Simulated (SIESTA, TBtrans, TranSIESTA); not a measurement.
# Transport through 7 atomic layers of GaAs(001), As-terminated, between Pt(100) leads (relaxed at zero bias, lead layers held)

Which level of theory is enough for the transmission of 7 atomic layers of GaAs(001), As-terminated, between Pt(100) leads (relaxed at zero bias, lead layers held)? The current runs along the third cell vector; the first and last atoms are layers of the leads.

Program: SIESTA 5.4.2, TranSIESTA 5.4.2 and TBtrans 5.4.2. Level of theory: PBE, numerical atomic orbitals (DZP), PseudoDojo norm-conserving files converted to PSML; other levels are named step by step, in the first sound run; inputs show where later runs differ. Results are calculated unless marked as measured.

## (1) The starting structure

The cell holds 33 atoms: 26 Pt, 4 As and 3 Ga. Its edges and angles: a = 3.970 Å, b = 3.970 Å, c = 36.079 Å, α = 90.0°, β = 90.0°, γ = 90.0°. Regions: left electrode layer, 8 atoms (8 Pt); scattering region, 17 atoms (10 Pt, 4 As and 3 Ga); right electrode layer, 8 atoms (8 Pt). The structure's axis is c.

## (2) Relaxation with the leads held

The cell was put together by a script, and a conductance hangs on how the channel binds, so the channel relaxes first, in a cell of fixed length. The input lists the atoms that are held; the electrode layers are among them, since they must match the electrode run.

Input file RELAX.fdf:

```
SystemLabel RELAX
NumberOfAtoms 33
NumberOfSpecies 3
%block ChemicalSpeciesLabel
  1 78 Pt
  2 33 As
  3 31 Ga
%endblock ChemicalSpeciesLabel
LatticeConstant 1.0 Ang
%block LatticeVectors
  3.970000 0.000000 0.000000
  0.000000 3.970000 0.000000
  0.000000 0.000000 36.078631
%endblock LatticeVectors
AtomicCoordinatesFormat Ang
%block AtomicCoordinatesAndAtomicSpecies
  0.000000 0.000000 0.992500 1
  1.985000 1.985000 0.992500 1
  1.985000 0.000000 2.977500 1
  0.000000 1.985000 2.977500 1
  0.000000 0.000000 4.962500 1
  1.985000 1.985000 4.962500 1
  1.985000 0.000000 6.947500 1
  0.000000 1.985000 6.947500 1
  0.000000 0.000000 8.932500 1
  1.985000 1.985000 8.932500 1
  1.985000 0.000000 10.917500 1
  0.000000 1.985000 10.917500 1
  0.000000 0.000000 12.642804 2
  1.985000 0.000000 14.110808 3
  1.985000 1.985000 15.578812 2
  0.000000 1.985000 17.046816 3
  0.000000 0.000000 18.514819 2
  1.985000 0.000000 19.982823 3
  1.985000 1.985000 21.450827 2
  1.985000 0.000000 23.176131 1
  0.000000 1.985000 23.176131 1
  0.000000 0.000000 25.161131 1
  1.985000 1.985000 25.161131 1
  1.985000 0.000000 27.146131 1
  0.000000 1.985000 27.146131 1
  0.000000 0.000000 29.131131 1
  1.985000 1.985000 29.131131 1
  1.985000 0.000000 31.116131 1
  0.000000 1.985000 31.116131 1
  0.000000 0.000000 33.101131 1
  1.985000 1.985000 33.101131 1
  1.985000 0.000000 35.086131 1
  0.000000 1.985000 35.086131 1
%endblock AtomicCoordinatesAndAtomicSpecies
XC.Functional GGA
XC.Authors PBE
PAO.BasisSize DZP
PAO.EnergyShift 0.01 Ry
PAO.SplitNorm 0.15
Mesh.Cutoff 250 Ry
ElectronicTemperature 800 K
Spin non-polarized
MaxSCFIterations 70
SCF.MustConverge true
SCF.DM.Tolerance 0.001
SCF.H.Tolerance 0.01 eV
SCF.Mixer.Method Pulay
SCF.Mixer.Weight 0.05
SCF.Mixer.History 10
WriteMullikenPop 1
%block kgrid.MonkhorstPack
  5 0 0 0.0
  0 5 0 0.0
  0 0 1 0.0
%endblock kgrid.MonkhorstPack
Diag.ParallelOverK true
MD.TypeOfRun Broyden
MD.Steps 16
MD.MaxForceTol 0.08 eV/Ang
MD.MaxDispl 0.15 Ang
Geometry.Must.Converge false
WriteForces true
WriteMDXmol true
%block Geometry.Constraints
  atom [1 -- 8]
  atom [26 -- 33]
%endblock Geometry.Constraints
```

Started as:

```bash
> OMP_NUM_THREADS=1 mpirun -n 4 siesta RELAX.fdf > relax.out
```

The log of the run:

```text
[set-up: chosen lines alone; mixer, timer, moment and ruler lines and repeats of a warning are left out throughout]
                           *  WELCOME TO SIESTA  *
reinit: Reading from file RELAX.fdf
reinit: System Label: RELAX
Semicore shell(s) with  8 electrons included in the valence for Pt
Semicore shell(s) with 10 electrons included in the valence for As
Semicore shell(s) with 10 electrons included in the valence for Ga
%block PAO.Basis                 # Define Basis set
# WARNING: This information might be incomplete!
Pt                    5                    # Species label, number of l-shells
 n=5   0   1                         # n, l, Nzeta
   2.496
   1.000
 n=6   0   2                         # n, l, Nzeta
   6.393      4.658
   1.000      1.000
 n=5   1   1                         # n, l, Nzeta
   2.949
   1.000
 n=6   1   1                         # n, l, Nzeta
   6.393
   1.000
 n=5   2   2                         # n, l, Nzeta
   4.859      3.270
   1.000      1.000
As                    4                    # Species label, number of l-shells
 n=4   0   2                         # n, l, Nzeta
   4.878      3.442
   1.000      1.000
 n=4   1   2                         # n, l, Nzeta
   6.330      4.543
   1.000      1.000
 n=3   2   1                         # n, l, Nzeta
   2.547
   1.000
 n=4   2   1                         # n, l, Nzeta
   6.330
   1.000
Ga                    4                    # Species label, number of l-shells
 n=4   0   2                         # n, l, Nzeta
   5.761      4.135
   1.000      1.000
 n=4   1   2                         # n, l, Nzeta
   7.969      5.866
   1.000      1.000
 n=3   2   1                         # n, l, Nzeta
   3.094
   1.000
 n=4   2   1                         # n, l, Nzeta
   7.969
   1.000
%endblock PAO.Basis
siesta: System type = bulk
initatomlists: Number of atoms, orbitals, and projectors:     33   620   958
redata: Spin configuration                          = none
redata: Mesh Cutoff                                 =   250.0000 Ry
redata: Max. number of SCF Iter                     =       70
Total number of electrons:   567.000000
siesta: k-grid: Number of k-points = 13
  [ 1 -- 8 ]
  [ 26 -- 33 ]
                        Begin Broyden opt. move =      0
Attempting to read DM from file... Failed...
InitMesh: MESH = 40 x 40 x 360 = 576000
InitMesh: Mesh cutoff (required, used) =   250.000   275.174 Ry
[...]
iscf     Eharris(eV)        E_KS(eV)     FreeEng(eV)     dDmax    Ef(eV) dHmax(eV)
   scf:    1  -104006.075906  -108099.899065  -108100.647734  1.014341  0.232251306.620175
   scf:    2    94193.348099   -48572.845329   -48573.057057 19.773586  0.234058**********
   scf:    3  -102325.405650  -109438.709018  -109439.157309 19.891222 -1.078310164.421084
   scf:    4  -107180.361664  -109493.522533  -109494.086136  0.663163 -0.962728178.199207
   scf:    5  -110249.558430  -110085.676341  -110086.439232  0.249041 -1.117284 34.853687
   scf:    6  -110082.082718  -110089.331325  -110090.106838  0.067980 -1.155348 35.029332
   scf:    7  -110098.372509  -110100.285177  -110101.065166  0.040329 -1.167635 27.797288
   scf:    8  -107922.088850  -109447.053040  -109447.653206  0.537391 -1.677415206.248586
   scf:    9  -110214.265735  -110124.932159  -110125.712410  0.244297 -1.934932 23.103687
   scf:   10  -109933.740368  -110075.767602  -110076.500933  0.108637 -2.075577 51.727715
   scf:   11  -109696.054751  -109926.535593  -109927.240155  0.181404 -2.439386106.346499
   scf:   12  -109904.691634  -110106.383291  -110107.109431  0.186310 -2.338527 31.025636
[... 106 or more further cycles, with the geometry moves between them ...]
   scf:    3  -123456.226646  -109879.076131  -109879.750279 67.172973 -2.444060107.460968
   scf:    4  -109871.415349  -109988.510250  -109989.215230  0.142269 -2.448732 83.179020
   scf:    5  -110192.872321  -110127.354945  -110128.103810  0.093007 -2.475970 29.443085
   scf:    6  -110149.722812  -110140.932242  -110141.687416  0.026121 -2.472676 14.805876
   scf:    7  -110146.067161  -110143.952504  -110144.709929  0.008985 -2.471197  7.853919
   scf:    8  -110145.654749  -110145.000877  -110145.759749  0.006363 -2.471071  3.564490
   scf:    9  -110145.220141  -110145.118878  -110145.877983  0.001621 -2.471313  2.712332
   scf:   10  -110145.322874  -110145.262377  -110146.022037  0.003178 -2.471542  0.714589
   scf:   11  -110145.275784  -110145.272873  -110146.032642  0.001453 -2.471731  0.197972
   scf:   12  -110145.269496  -110145.272624  -110146.032519  0.000804 -2.471420  0.214616
   scf:   13  -110145.271613  -110145.273207  -110146.032990  0.000811 -2.471552  0.144250
   scf:   14  -110145.273452  -110145.273509  -110146.033341  0.000246 -2.471340  0.007636
SCF Convergence by DM+H criterion
max |DM_out - DM_in|         :     0.0002457772
max |H_out - H_in|      (eV) :     0.0076362336
SCF cycle converged after 14 iterations
[...]
siesta: E_KS(eV) =          -110145.2735
[...]
Max    0.064594    constrained
[...]
outcoor: Relaxed atomic coordinates (Ang):
[...]
siesta: Final energy (eV):
siesta:  Band Struct. =  -17687.332168
siesta:       Kinetic =   39781.770809
siesta:       Hartree =   89114.115503
siesta:         Edftu =       0.000000
siesta:       Eso     =       0.000000
siesta:    Ext. field =       0.000000
siesta:         Exch. =  -19862.396470
siesta:         Corr. =   -1242.264909
siesta:     Bulk bias =       0.000000
siesta:   Exch.-corr. =  -21104.661379
siesta:  Ion-electron = -220796.949917
siesta:       Ion-ion =    2860.451476
siesta:       Ekinion =       0.000000
siesta: D3 dispersion =       0.000000
siesta:         Total = -110145.273509
siesta:         Fermi =      -2.471340
[...]
WARNING: BASIS_ENTHALPY and BASIS_HARRIS_ENTHALPY files are deprecated. They will be removed in future releases.
[...]
Job completed
Job completed
```

Run time: 9.9 min. Hardware: 4 MPI ranks of Arm Neoverse V2, shared host; peak memory 1.4 GiB.

The steps of the relaxation:

```tsv
step	energy less that of the first step (eV)
1	0.0000
2	-0.1533
3	-0.3285
4	-0.3345
5	-0.3511
6	-0.3528
```

The atoms that moved most (Å):

```tsv
atom	dx	dy	dz	length
Pt12	0.000	0.000	0.094	0.094
Pt21	0.000	0.000	-0.091	0.091
As19	0.000	0.000	0.090	0.090
As13	0.000	0.000	-0.089	0.089
Pt20	0.000	0.000	0.084	0.084
Pt11	0.000	0.000	-0.082	0.082
Pt22	0.000	0.000	0.049	0.049
Pt10	0.000	0.000	-0.044	0.044
```

The relaxed structure:

```xyz
33
Lattice="3.9700 0.0000 0.0000 0.0000 3.9700 0.0000 0.0000 0.0000 36.0786" Properties=species:S:1:pos:R:3 pbc="T T T"
Pt    0.0000    0.0000    0.9925
Pt    1.9850    1.9850    0.9925
Pt    1.9850    0.0000    2.9775
Pt    0.0000    1.9850    2.9775
Pt    0.0000    0.0000    4.9625
Pt    1.9850    1.9850    4.9625
Pt    1.9850    0.0000    6.9475
Pt    0.0000    1.9850    6.9475
Pt    0.0000    0.0000    8.9460
Pt    1.9850    1.9850    8.8881
Pt    1.9850    0.0000   10.8353
Pt    0.0000    1.9850   11.0117
As    0.0000    0.0000   12.5540
Ga    1.9850    0.0000   14.1425
As    1.9850    1.9850   15.5899
Ga    0.0000    1.9850   17.0469
As    0.0000    0.0000   18.5038
Ga    1.9850    0.0000   19.9524
As    1.9850    1.9850   21.5411
Pt    1.9850    0.0000   23.2601
Pt    0.0000    1.9850   23.0849
Pt    0.0000    0.0000   25.2103
Pt    1.9850    1.9850   25.1524
Pt    1.9850    0.0000   27.1425
Pt    0.0000    1.9850   27.1695
Pt    0.0000    0.0000   29.1311
Pt    1.9850    1.9850   29.1311
Pt    1.9850    0.0000   31.1161
Pt    0.0000    1.9850   31.1161
Pt    0.0000    0.0000   33.1011
Pt    1.9850    1.9850   33.1011
Pt    1.9850    0.0000   35.0861
Pt    0.0000    1.9850   35.0861
```

This step gave:

```
free energy                            : -110146.0333 eV
Fermi energy                           : -2.471 eV
orbitals                               : 620
largest force component on a free atom : 0.06459 eV/Å
geometry steps                         : 7
```

The path lists 6 of the run's 7 geometries; the energy of the last one is missing from the table. From the first geometry to the last the energy changes by -0.355 eV.

## (3) Bulk run of the lead

This step: PBE, numerical atomic orbitals (DZP), PseudoDojo norm-conserving files converted to PSML; periodic bulk run (SIESTA 5.4.2).

System of this step: principal layer of the lead. Symmetry: Fm-3m, No. 225, cubic system. Conventional cell: a = 3.970 Å, b = 3.970 Å, c = 3.970 Å, α = 90.00°, β = 90.00°, γ = 90.00°. Nearest to Pt lie 12 Pt at 2.81 Å.

First the electrode alone: a periodic run of one principal layer, saved for the self-energies. Its Fermi level is the reference for all that follows.

Input file ELEC.fdf:

```
SystemLabel ELEC
NumberOfAtoms 8
NumberOfSpecies 3
%block ChemicalSpeciesLabel
  1 78 Pt
  2 33 As
  3 31 Ga
%endblock ChemicalSpeciesLabel
LatticeConstant 1.0 Ang
%block LatticeVectors
  3.970000 0.000000 0.000000
  0.000000 3.970000 0.000000
  0.000000 0.000000 7.940000
%endblock LatticeVectors
AtomicCoordinatesFormat Ang
%block AtomicCoordinatesAndAtomicSpecies
  0.000000 0.000000 0.992500 1
  1.985000 1.985000 0.992500 1
  1.985000 0.000000 2.977500 1
  0.000000 1.985000 2.977500 1
  0.000000 0.000000 4.962500 1
  1.985000 1.985000 4.962500 1
  1.985000 0.000000 6.947500 1
  0.000000 1.985000 6.947500 1
%endblock AtomicCoordinatesAndAtomicSpecies
XC.Functional GGA
XC.Authors PBE
PAO.BasisSize DZP
PAO.EnergyShift 0.01 Ry
PAO.SplitNorm 0.15
Mesh.Cutoff 300 Ry
ElectronicTemperature 300 K
Spin non-polarized
MaxSCFIterations 200
SCF.MustConverge true
SCF.DM.Tolerance 0.0001
SCF.H.Tolerance 0.001 eV
SCF.Mixer.Method Pulay
SCF.Mixer.Weight 0.05
SCF.Mixer.History 10
WriteMullikenPop 1
%block kgrid.MonkhorstPack
  8 0 0 0.0
  0 8 0 0.0
  0 0 12 0.0
%endblock kgrid.MonkhorstPack
Diag.ParallelOverK true
TS.HS.Save true
TS.DE.Save true
```

Started as:

```bash
> OMP_NUM_THREADS=1 mpirun -n 4 siesta ELEC.fdf > dzp.lead.out
```

The log of the run:

```text
[set-up: chosen lines alone; mixer, timer, moment and ruler lines and repeats of a warning are left out throughout]
                           *  WELCOME TO SIESTA  *
reinit: Reading from file ELEC.fdf
reinit: System Label: ELEC
Semicore shell(s) with  8 electrons included in the valence for Pt
Semicore shell(s) with 10 electrons included in the valence for As
Semicore shell(s) with 10 electrons included in the valence for Ga
%block PAO.Basis                 # Define Basis set
# WARNING: This information might be incomplete!
Pt                    5                    # Species label, number of l-shells
 n=5   0   1                         # n, l, Nzeta
   2.496
   1.000
 n=6   0   2                         # n, l, Nzeta
   6.393      4.658
   1.000      1.000
 n=5   1   1                         # n, l, Nzeta
   2.949
   1.000
 n=6   1   1                         # n, l, Nzeta
   6.393
   1.000
 n=5   2   2                         # n, l, Nzeta
   4.859      3.270
   1.000      1.000
As                    4                    # Species label, number of l-shells
 n=4   0   2                         # n, l, Nzeta
   4.878      3.442
   1.000      1.000
 n=4   1   2                         # n, l, Nzeta
   6.330      4.543
   1.000      1.000
 n=3   2   1                         # n, l, Nzeta
   2.547
   1.000
 n=4   2   1                         # n, l, Nzeta
   6.330
   1.000
Ga                    4                    # Species label, number of l-shells
 n=4   0   2                         # n, l, Nzeta
   5.761      4.135
   1.000      1.000
 n=4   1   2                         # n, l, Nzeta
   7.969      5.866
   1.000      1.000
 n=3   2   1                         # n, l, Nzeta
   3.094
   1.000
 n=4   2   1                         # n, l, Nzeta
   7.969
   1.000
%endblock PAO.Basis
siesta: System type = bulk
initatomlists: Number of atoms, orbitals, and projectors:      8   152   256
redata: Spin configuration                          = none
redata: Mesh Cutoff                                 =   300.0000 Ry
redata: Max. number of SCF Iter                     =      200
Total number of electrons:   144.000000
siesta: k-grid: Number of k-points = 424
Attempting to read DM from file... Failed...
InitMesh: MESH = 48 x 48 x 90 = 207360
InitMesh: Mesh cutoff (required, used) =   300.000   355.096 Ry
[...]
iscf     Eharris(eV)        E_KS(eV)     FreeEng(eV)     dDmax    Ef(eV) dHmax(eV)
   scf:    1   -28371.127373   -28402.120645   -28402.149347  1.024533  0.466691  9.488851
   scf:    2   -28409.007988   -28405.614736   -28405.644278  0.077536  0.211273  8.510720
   scf:    3   -28426.274392   -28419.865586   -28419.902505  0.588561 -2.044163  0.101860
   scf:    4   -28419.871325   -28419.872344   -28419.909075  0.014690 -1.982768  0.155258
   scf:    5   -28419.874592   -28419.873744   -28419.911260  0.011533 -2.054573  0.011317
   scf:    6   -28419.873745   -28419.873745   -28419.911264  0.000118 -2.055221  0.009503
   scf:    7   -28419.873738   -28419.873744   -28419.911273  0.000676 -2.060501  0.000355
mix: Pulay -- inversion failed, > SVD [rank/size] 3 / 6
   scf:    8   -28419.873744   -28419.873744   -28419.911273  0.000019 -2.060435  0.000077
SCF Convergence by DM+H criterion
max |DM_out - DM_in|         :     0.0000192685
max |H_out - H_in|      (eV) :     0.0000774599
SCF cycle converged after 8 iterations
[...]
siesta: E_KS(eV) =           -28419.8737
[...]
Max    0.005025    constrained
[...]
siesta: Final energy (eV):
siesta:  Band Struct. =   -4672.665857
siesta:       Kinetic =    8100.713363
siesta:       Hartree =    4254.473955
siesta:         Edftu =       0.000000
siesta:       Eso     =       0.000000
siesta:    Ext. field =       0.000000
siesta:         Exch. =   -4855.865259
siesta:         Corr. =    -313.940213
siesta:     Bulk bias =       0.000000
siesta:   Exch.-corr. =   -5169.805471
siesta:  Ion-electron =  -17576.542011
siesta:       Ion-ion =  -18028.713579
siesta:       Ekinion =       0.000000
siesta: D3 dispersion =       0.000000
siesta:         Total =  -28419.873744
siesta:         Fermi =      -2.060435
[...]
WARNING: BASIS_ENTHALPY and BASIS_HARRIS_ENTHALPY files are deprecated. They will be removed in future releases.
[...]
Mulliken Atomic Populations:
Atom #   charge [q] valence [e]  Species
     1     0.000000   18.000000  Pt
     2    -0.000000   18.000000  Pt
     3     0.000000   18.000000  Pt
     4    -0.000000   18.000000  Pt
     5     0.000000   18.000000  Pt
     6    -0.000000   18.000000  Pt
     7     0.000000   18.000000  Pt
     8    -0.000000   18.000000  Pt
--------------------
 Total     0.000000
[...]
Job completed
Job completed
```

Wall time 22 s (4 MPI ranks); peak memory 0.85 GiB.

Numbers from this step:

| Item | Value |
| --- | --- |
| free energy | -28419.9113 eV |
| Fermi energy | -2.060 eV |
| orbitals | 152 |
| largest coupling past the next principal layer | 0 eV |

SIESTA lists orbital radii in bohr. The longest on the lead's atoms, 6.39 bohr, is 3.38 Å, so two such orbitals overlap up to 6.77 Å; the nearest atoms of layers two apart are 10.12 Å apart. The projectors of the pseudopotentials let the Hamiltonian reach a little farther than the overlap.

The open system couples each principal layer to its neighbours alone. The stored Hamiltonian has no element past the next layer.

[end of part 1 of 4]

[Logs are printed without paths, hosts, clocks, repeated set-up lines and the standing remarks that a program may print on its own settings, such as how far it seeks lower states.]

[Hosts, paths, dates, database ids (printed as entryN), source tags and the programs' standing remarks are cut or masked in the printed files.]

[The hand estimate by Mott's formula is printed only where it lies within 25 % of the full integral.]
